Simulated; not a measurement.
Records of electronic-structure calculations.

```cif
data_v
_symmetry_space_group_name_H-M 'P 1'
_symmetry_Int_Tables_number 1
_cell_length_a 2.6206
_cell_length_b 2.6206
_cell_length_c 65.0735
_cell_angle_alpha 90.000
_cell_angle_beta 90.000
_cell_angle_gamma 109.471
_cell_volume 421.33
loop_
_atom_site_label
_atom_site_type_symbol
_atom_site_fract_x
_atom_site_fract_y
_atom_site_fract_z
_atom_site_occupancy
V1 V 0.00000 0.00000 0.10757 1
V2 V 0.50000 0.50000 0.14045 1
V3 V 0.00000 0.00000 0.17333 1
V4 V 0.50000 0.50000 0.20621 1
V5 V 0.00000 0.00000 0.23910 1
V6 V 0.50000 0.50000 0.27198 1
V7 V 0.00000 0.00000 0.30486 1
V8 V 0.50000 0.50000 0.33774 1
V9 V 0.00000 0.00000 0.37062 1
V10 V 0.50000 0.50000 0.40350 1
V11 V 0.00000 0.00000 0.43638 1
V12 V 0.50000 0.50000 0.46927 1
V13 V 0.50000 0.50000 0.53073 1
V14 V 0.00000 0.00000 0.56362 1
V15 V 0.50000 0.50000 0.59650 1
V16 V 0.00000 0.00000 0.62938 1
V17 V 0.50000 0.50000 0.66226 1
V18 V 0.00000 0.00000 0.69514 1
V19 V 0.50000 0.50000 0.72802 1
V20 V 0.00000 0.00000 0.76090 1
V21 V 0.50000 0.50000 0.79379 1
V22 V 0.00000 0.00000 0.82667 1
V23 V 0.50000 0.50000 0.85955 1
V24 V 0.00000 0.00000 0.89243 1
_calc_subject 'Current across vacuum gaps: V(110) / 4.0 Å vacuum / V(110) and others'
_calc_method 'plane-wave DFT, PBE, PAW files; density and current solved under bias between two reservoirs (Landauer), atoms on ideal sites; PAW set soft_1 (and 2 further levels or steps)'
_calc_program 'unnamed code'
_calc_settings_of_one_run 'cutoff 420 eV, 8×8×1 k-mesh, Fermi-Dirac occupations, smearing width 0.1 eV, left face V(110), right face V(110), gap 4 A, plane to plane, PAW set soft 1'
_calc_cost '2 runs, 22 min in all on 8 threads of Arm Neoverse V2, shared host (the runs of this entry)'
_calc_notes 'This run has no spin polarisation, although V can carry a moment. The program’s warnings: xc potential rough in thin density. That is far under a work function; overlap of the surface potentials can’t be assumed to explain it, and resonant states of the two faces may carry the current. On every other k-point the current at 4 Å differs by up to 6.9 % (at 0.4 V), a sign, though no proof, that the mesh serves.'
_calc_i_v_at_0p4_v_gap_4_a '0.2607 G0 per cell'
_calc_i_v_at_0p4_v_gap_5p5_a '0.08104 G0 per cell'
_calc_decay_constant_beta_between_the_two_widest_gaps '0.779 Å⁻¹'
_calc_apparent_barrier_2beta_2_8m_from_the_widest_gaps '0.578 eV'
```

[Logs are printed without paths, hosts, clocks, repeated set-up lines and the standing remarks that a program may print on its own settings, such as how far it seeks lower states.]

[Hosts, paths, dates, database ids (printed as entryN), source tags and the programs' standing remarks are cut or masked in the printed files.]
